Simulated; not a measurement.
# Bi monolayer: from the cell to its phonons, part 2 of 3

Aim: the vibrations of Bi monolayer, their spectra, and whether the structure is stable.

DFT PBE, scalar-relativistic, plane waves, PAW.

So far. Step 3 (Relaxation): Little changed from the start: no atom moved by 0.005 Å and no cell edge by 0.1 %.

## Step 4: Tight relaxation

Phonons need a cell at rest on their own settings, so the relaxation is repeated with tight tolerances on forces and stress, using the mesh and the filling of the phonon run that follows.

Contents of input.yaml:

```yaml
crystal:
  lattice:
    - [4.3403233605, 0.0, 0.0]
    - [-2.1701616802, 3.7588302908, 0.0]
    - [0.0, 0.0, 27.26]
  atoms:
    - { symbol: Bi, position: [0.3333333333, 0.6666666667, 0.3984945174] }
    - { symbol: Bi, position: [0.6666666667, 0.3333333333, 0.3351811979] }
  periodic: [true, true, false]
kpoints:
  mp_grid: { grid: [9, 9, 1] }
hamiltonian:
  xc: pbe
scf:
  occupations: { method: fixed }
output:
  forces: true
  stress: true
  eigenvalues: true
  write_density: true
  write_potential: true
  elf: true
  volumetric_format: npy
relax:
  adjacent_minimum: "off"
  f_tol: 0.001
  max_steps: 60
  cell: { stress_2d_tol: 0.002 }
```

Run with:

```console
$ dft run input.yaml --threads 8 --pin off --max-ram 14336MiB --backend cpu --events-out ev --progress --plain --runs-dir out
```

Numbers of over 12 decimals in the logs are rounded to 6 here.

Log:

```text
[...]
Crystal: 2 atoms, lattice volume = 444.734 Å³
Basis set: ecut = 420 eV, 8749 PW (Γ), exchange–correlation on 60×60×384 points (8 copies of the dense FFT grid, shifted against one another)
Bands: 19, of which v1, the nominal top of the filled ones, is band 15 counted from 1 (14 counted from 0)
Symmetry: 12 space group operations
[...]
k-points: 12 of 81
[...]
° read free of the cell's end (the report's vacuum.weakly_bound_levels)
--- Relaxed structure (1 steps of the walk, 1 accepted, 1 SCFs on fresh bases) ---
[...]
cell:  # Å, volume = 444.7343 Å³
    - [4.340323, -2.8867692643485947e-11, 0.0]
    - [-2.170162, 3.758830, 0.0]
    - [0.0, 0.0, 27.26]
  atoms:
    - { symbol: Bi, position: [0.333333, 0.666667, 0.3984945174] }
    - { symbol: Bi, position: [0.666667, 0.333333, 0.3351811979] }
[key lines of the parts left out:]
SCF converged after 6 iterations
Free energy (F): -24792.884325 eV
Fermi energy:    -4.171886 eV
P = ½ c Tr σ = 0.0010 N/m
```

Run time: 3.5 s. Hardware: 8 threads of Arm Neoverse V1, shared host; peak memory 0.89 GiB.

Little changed from the start: no atom moved by 0.005 Å and no cell edge by 0.1 %.

Electrostatic potential energy in the ac plane at fractional y = 0.333, with atoms of Bi within 0.2 Å of it. With pseudopotentials it is smooth inside the atoms' cores, unlike the true potential.

Ten even steps from '_' (-16 eV) to '@' (0 eV), each cell a mean:
```
@@@@@@@@@@@@@@@@@@@@@@@@@@@@
@@@@@@@@@@@@@@@@@@@@@@@@@@@@
@@@@@@@@@@@@@@@@@@@@@@@@@@@@
@@@@@@@@@@@@@@@@@@@@@@@@@@@@
@@@@@@@@@@@@@@@@@@@@@@@@@@@@
@@@@@@@@@@@@@@@@@@@@@@@@@@@@
@@@@@@@@@@@@@@@@@@@@@@@@@@@@
@@@@@@@@@@@@@@@@@@@@@@@@@@@@
@@@@@@@@@@@@@@@@@@@@@@@@@@@@
@@@@@@@@@@@@@@@@@@@@@@@@@@@@
@@@@@@@@@@@@@@@@@@@@@@@@@@@@
@@@@@@@@@@@@@@@@@@@@@@@@@@@@
@@@@@@@@@@@@@@@@@@@@@@@@@@@@
%%%%##%%%%%%@@@@@@@@@@@@@@@@
##**++++**##%%####****##%%%%
##%%%%%%%%++::__________..==
%%@@@@@@%%##==..______..--**
@@@@@@@@@@@@@@@@@@%%%%@@@@@@
@@@@@@@@@@@@@@@@@@@@@@@@@@@@
@@@@@@@@@@@@@@@@@@@@@@@@@@@@
@@@@@@@@@@@@@@@@@@@@@@@@@@@@
@@@@@@@@@@@@@@@@@@@@@@@@@@@@
@@@@@@@@@@@@@@@@@@@@@@@@@@@@
@@@@@@@@@@@@@@@@@@@@@@@@@@@@
```
Columns run along a (4.3 Å; values clipped at the 3rd and 97th percentile), rows up along c (27.3 Å). Atoms in or near the plane, at fractional coordinates: Bi at (0.67, 0.34).

Valence density in the ac plane at fractional y = 0.333, with atoms of Bi within 0.2 Å of it. It is the smooth field of the valence electrons, not physical close to the nuclei.

Ten steps, logarithmic in the rise over the least value, from '0' (0.0 e/Å³) to '9' (4.9 e/Å³), each cell a mean:
```
00000000000000
00000000000000
00000000000000
00000000000000
00000000000000
00000000000000
00000000000000
00000000000000
00000000000000
00000000000000
00000000000000
00000000000000
00000000000000
12222110000011
33333323333322
32222357999864
21111346888753
00000001111110
00000000000000
00000000000000
00000000000000
00000000000000
00000000000000
00000000000000
```
Columns run along a (4.3 Å), rows up along c (27.3 Å). Atoms in or near the plane, at fractional coordinates: Bi at (0.67, 0.34).

ELF in the ac plane at fractional y = 0.333, with atoms of Bi within 0.2 Å of it. It is the smooth field of the valence electrons, not physical close to the nuclei.

Values, 24 rows by 14 columns, each cell a mean:
```
0.00 0.00 0.00 0.00 0.00 0.00 0.00 0.00 0.00 0.00 0.00 0.00 0.00 0.00
0.00 0.00 0.00 0.00 0.00 0.00 0.00 0.00 0.00 0.00 0.00 0.00 0.00 0.00
0.00 0.00 0.00 0.00 0.00 0.00 0.00 0.00 0.00 0.00 0.00 0.00 0.00 0.00
0.00 0.00 0.00 0.00 0.00 0.00 0.00 0.00 0.00 0.00 0.00 0.00 0.00 0.00
0.00 0.00 0.00 0.00 0.00 0.00 0.00 0.00 0.00 0.00 0.00 0.00 0.00 0.00
0.00 0.00 0.00 0.00 0.00 0.00 0.00 0.00 0.00 0.00 0.00 0.00 0.00 0.00
0.00 0.00 0.00 0.00 0.00 0.00 0.00 0.00 0.00 0.00 0.00 0.00 0.00 0.00
0.00 0.00 0.00 0.00 0.00 0.00 0.00 0.00 0.00 0.00 0.00 0.00 0.00 0.00
0.00 0.00 0.00 0.00 0.00 0.00 0.00 0.00 0.00 0.00 0.00 0.00 0.00 0.00
0.00 0.00 0.00 0.00 0.00 0.00 0.00 0.00 0.00 0.00 0.00 0.00 0.00 0.00
0.00 0.00 0.00 0.00 0.00 0.00 0.00 0.00 0.00 0.00 0.00 0.00 0.00 0.00
0.01 0.02 0.03 0.02 0.02 0.01 0.00 0.00 0.00 0.00 0.00 0.00 0.00 0.01
0.15 0.21 0.25 0.23 0.17 0.09 0.04 0.01 0.01 0.00 0.01 0.01 0.03 0.07
0.41 0.49 0.52 0.50 0.43 0.31 0.18 0.09 0.06 0.05 0.05 0.07 0.14 0.26
0.42 0.41 0.40 0.41 0.41 0.41 0.38 0.32 0.29 0.28 0.28 0.31 0.36 0.41
0.41 0.33 0.27 0.30 0.39 0.43 0.41 0.36 0.25 0.24 0.23 0.33 0.41 0.43
0.35 0.16 0.07 0.11 0.29 0.48 0.53 0.49 0.40 0.35 0.38 0.47 0.53 0.51
0.15 0.04 0.01 0.03 0.11 0.30 0.46 0.57 0.62 0.63 0.62 0.59 0.50 0.36
0.02 0.01 0.00 0.00 0.01 0.04 0.09 0.15 0.19 0.21 0.20 0.16 0.11 0.05
0.00 0.00 0.00 0.00 0.00 0.00 0.00 0.01 0.01 0.01 0.01 0.01 0.01 0.00
0.00 0.00 0.00 0.00 0.00 0.00 0.00 0.00 0.00 0.00 0.00 0.00 0.00 0.00
0.00 0.00 0.00 0.00 0.00 0.00 0.00 0.00 0.00 0.00 0.00 0.00 0.00 0.00
0.00 0.00 0.00 0.00 0.00 0.00 0.00 0.00 0.00 0.00 0.00 0.00 0.00 0.00
0.00 0.00 0.00 0.00 0.00 0.00 0.00 0.00 0.00 0.00 0.00 0.00 0.00 0.00
```
Columns run along a (4.3 Å), rows up along c (27.3 Å). Atoms in or near the plane, at fractional coordinates: Bi at (0.67, 0.34).

The largest force component left is 0.20 meV/Å, within the tolerances set.

## Step 5: Linear response at the zone centre

The zone centre comes first: it holds the modes that light can see, as far as symmetry allows. The response to a homogeneous field gives the Born charges and the dielectric tensor, and its change with displacement the Raman tensors.

input.yaml, the sections that differ from step 4:

```yaml
output:
  eigenvalues: true
phonons:
  method: dfpt
  dielectric: true
  raman: true
# crystal, kpoints, hamiltonian, scf: as in step 4
# relax: removed
```

Log:

```text
Warning: phonons.dielectric: true without phonons.rigid_motions: the static dielectric tensor ε⁰ will be withheld (ε∞, Z* and the rows of modes are given); for a crystal or a slab, whose only rigid motions are the translations, set phonons.rigid_motions: translations
Warning: crystal.symmetry: narrowed to the stabiliser of the run's FFT grids — unitary ops 12 → 6. A phonons.method: dfpt run fills in the rows of the dynamical matrix that it does not solve by its symmetry operations, which is exact only for operations that map its FFT grids onto themselves: filled in by any other, the frequencies could depend on the order in which like atoms are typed, or, by more than the grids' own error, on where the crystal sits among the grids' points. Excluded: 6 operations. The run can therefore solve more perturbations, solve them on more k-points, or both, and cost more. [rest of the remark cut]
[...]
Crystal: 2 atoms, lattice volume = 444.734 Å³
Basis set: ecut = 420 eV, 8749 PW (Γ), exchange–correlation on 60×60×384 points (8 copies of the dense FFT grid, shifted against one another)
Bands: 19, of which v1, the nominal top of the filled ones, is band 15 counted from 1 (14 counted from 0)
Symmetry: 12 space group operations
k-points: 25 of 81 (irreducible under 2 space group operations, time reversal used)
[...]
SCF iter   1: F=—  HF=-24792.880140 eV  |F-HF|=—  |Δ(HF+E_count)|=         —  Δρ=4.59e-4  dr2=1.44e-3  ethr=1.77e-3  ⟨swp⟩=8.1  Hψ=2628  notcnv=0  defer=45
[...]
SCF iter   8: F=-24792.884325 eV  HF=-24792.884325 eV  |F-HF|=4.73e-11  |Δ(HF+E_count)|=  5.09e-11  Δρ=5.21e-8  dr2=1.08e-11  ethr=1.00e-12  ⟨swp⟩=25.4  Hψ=5510  notcnv=0
SCF 1 converged in 8 iterations: F = -24792.884325 eV  dr2 = 1.08e-11
[...]
NSCF: frozen V_eff on 2 k-points
DFPT response loops at Γ: preconditioner auto → none (the input reference at scf.mixing.eps_inf says where Resta's filter doesn't serve); β = 0.50; Broyden in place of MSR1
── the response to a field inside a basis, on 14×14×2 k-points: an SCF that follows is theirs, and a resumed run solves both again ──
Bands: 16, of which v1, the nominal top of the filled ones, is band 15 counted from 1 (14 counted from 0)
k-points: 105
[...]
Eigensolver: Dense (105 Hₖ)
SCF iter   1: F=—  HF=-24792.884553 eV  |F-HF|=—  |Δ(HF+E_count)|=         —  Δρ=6.08e-5  dr2=2.16e-5  ethr=1.00e-1
[...]
SCF iter   6: F=-24792.884551 eV  HF=-24792.884551 eV  |F-HF|=7.28e-12  |Δ(HF+E_count)|=  3.49e-10  Δρ=8.27e-8  dr2=2.56e-11  ethr=1.03e-12
SCF 1 converged in 6 iterations: F = -24792.884551 eV  dr2 = 2.56e-11
[...]
SCF converged after 8 iterations
Free energy (F): -24792.884325 eV
[...]
Internal energy: -24792.884325 eV  (E = F + TS)
E sigma→0 (E₀):  -24792.884325 eV
Fermi energy:    -4.171888 eV
[...]
--- Band table (eV; the first three rows and the last of 25) ---
  k-point 0: bands = [... 11 lower, -12.5861, -4.9412, -4.1719, -4.1719, -3.5938, -1.6143, -1.6143, -0.3823]
  k-point 1: bands = [... 11 lower, -12.6295, -5.2673, -4.9125, -4.4231, -2.7802, -1.9504, -1.4024, -0.2311]
  k-point 2: bands = [... 11 lower, -12.8001, -6.3583, -4.9641, -4.9091, -3.1317, -1.4433 (-1.4432°), -1.0907, 0.0834]
  k-point 24: bands = [... 11 lower, -13.3817, -6.7019, -6.6691, -5.2848, -2.1096, -2.0929, -1.0343, 1.0007]
  ° read free of the cell's end (the report's vacuum.weakly_bound_levels)
--- Phonons (Γ-DFPT): 4 representative perturbations + reference, on 25 of 81 k-points (Σ response iterations 12) ---
  ASR residual: 2.578e-4 → 0.000e0 eV/Å²; symmetrization residual: 9.677e-5 eV/Å²
  The last average, over the group as it would stand without the narrowing to the FFT grids, took up to 1.776e-15 eV/Å² of the zone centre's force constants
  ASR residual per site (eV/Å²): 2.56e-4 2.58e-4
  Γ frequencies (cm⁻¹): 0.00 0.00 0.00 111.79 111.79 139.71
  ε∞ (high-frequency dielectric tensor):
        5.084274     0.000000     0.000000
        0.000000     5.084274     0.000000
        0.000000     0.000000     1.174446
  α∞ (the layer's polarisability for a field applied outside it; Å, Gaussian; ε∞ is over the cell's 27.260 Å):
        8.859942     0.000000     0.000000
        0.000000     8.859942     0.000000
        0.000000     0.000000     0.378422
  ε⁰ (static dielectric tensor): not given — the deck does not say what the cell's rigid motions are, and on a molecule in a box or a wire the rigid rotations would enter the sum over the modes at Γ. For a crystal or a slab, whose only rigid motions are the translations, set phonons.rigid_motions: translations.
  Born effective charges Z* (e; rows j = field, columns β = displacement):
    site 0:
         0.00000    0.00000    0.00000
        -0.00000   -0.00000    0.00000
         0.00000    0.00000    0.00000
    site 1:
        -0.00000    0.00000    0.00000
         0.00000    0.00000   -0.00000
         0.00000   -0.00000    0.00000
  Z* charge neutrality: 8.446e-3 e pre-enforcement
  solved inside a basis spanned on kpoints, on 14×14×2 k-points transformed towards the longest dipole: ε∞ is read to err by 1.9e-2, Z* by 2.1e-2 e (field_mesh: kpoints solves on kpoints)
  Raman tensors (in the event stream and the table raman_tensors.tsv): an entry may err by 1.6e0 Å², one of the second-order susceptibility by 2.4e-19 pm/V (basis, points and sum rule); their sum over the sites missed zero by 2.842e-14 Å² ahead of its enforcement
  optical modes at Γ without the LO–TO term, one row a degenerate level:
      ω (cm⁻¹)  modes    IR ((D/Å)²/amu)  static Raman (Å⁴/amu)  depolarisation
        111.79      2             0.0000             23374.1181           0.750
        139.71      1             0.0000              3784.9044           0.122
```

Run time: 4.8 min. Hardware: 8 threads; peak memory 3.5 GiB; 36 min of CPU time.

Numbers from this step:

```
sum-rule residual before enforcement                    : 2.58e-4 eV/Å²
miss of the charge sum rule                             : 0.008446 e
estimated error of the dielectric tensor                : 0.01865
estimated error of the Born charges                     : 0.02133 e
point group                                             : -3m
highest optical mode at the zone centre (no LO-TO term) : 139.7 cm⁻¹
lowest optical zone-centre mode                         : 111.8 cm⁻¹
largest Born charge (third of the trace)                : 0 e
```

Patterns of degenerate modes are one choice out of their space. Modes at Γ:

```
mode  frequency (cm⁻¹)  symmetry
   1               0.0  acoustic
   2               0.0  acoustic
   3               0.0  acoustic
   4             111.8        Eg
   5             111.8        Eg
   6             139.7       A1g
```

Displacements in mode 4 (111.8 cm⁻¹), the largest set to 1:
```
Bi1  0.00  1.00  0.00
Bi2  0.00 -1.00  0.00
```

Displacements in mode 6 (139.7 cm⁻¹), the largest set to 1:
```
Bi1  0.00  0.00  1.00
Bi2  0.00  0.00 -1.00
```

High-frequency dielectric tensor, averaged over the cell of height 27.3 Å or as lengthened by the program, vacuum included. Tensor:

```
       x      y      z
x  5.084      0      0
y      0  5.084      0
z      0      0  1.174
```

The Born charge (rows field, columns displacement) vanishes on all sites.

Activity x (w_L - w)^4 (n + 1)/w, 532 nm, 300 K; the tensors are static ones, while 532 nm light lies above the computed direct gap, where resonance would change the heights. Raman lines, with heights relative to the strongest:

```
position (cm⁻¹)  label  relative intensity
            112     Eg                 100
            140    A1g                  11
```

Before it was imposed, the acoustic sum rule was missed by 2.6e-4 eV/Å² and the charge sum rule by 0.0084 e. Small misses are needed for a sound result but don't prove that mesh and cutoff are converged. The lowest optical mode is real, 112 cm⁻¹.

(Part 2 of 3 ends here.)

[Logs are printed without paths, hosts, clocks, repeated set-up lines and the standing remarks that a program may print on its own settings, such as how far it seeks lower states.]

[Hosts, paths, dates, database ids (printed as entryN), source tags and the programs' standing remarks are cut or masked in the printed files.]
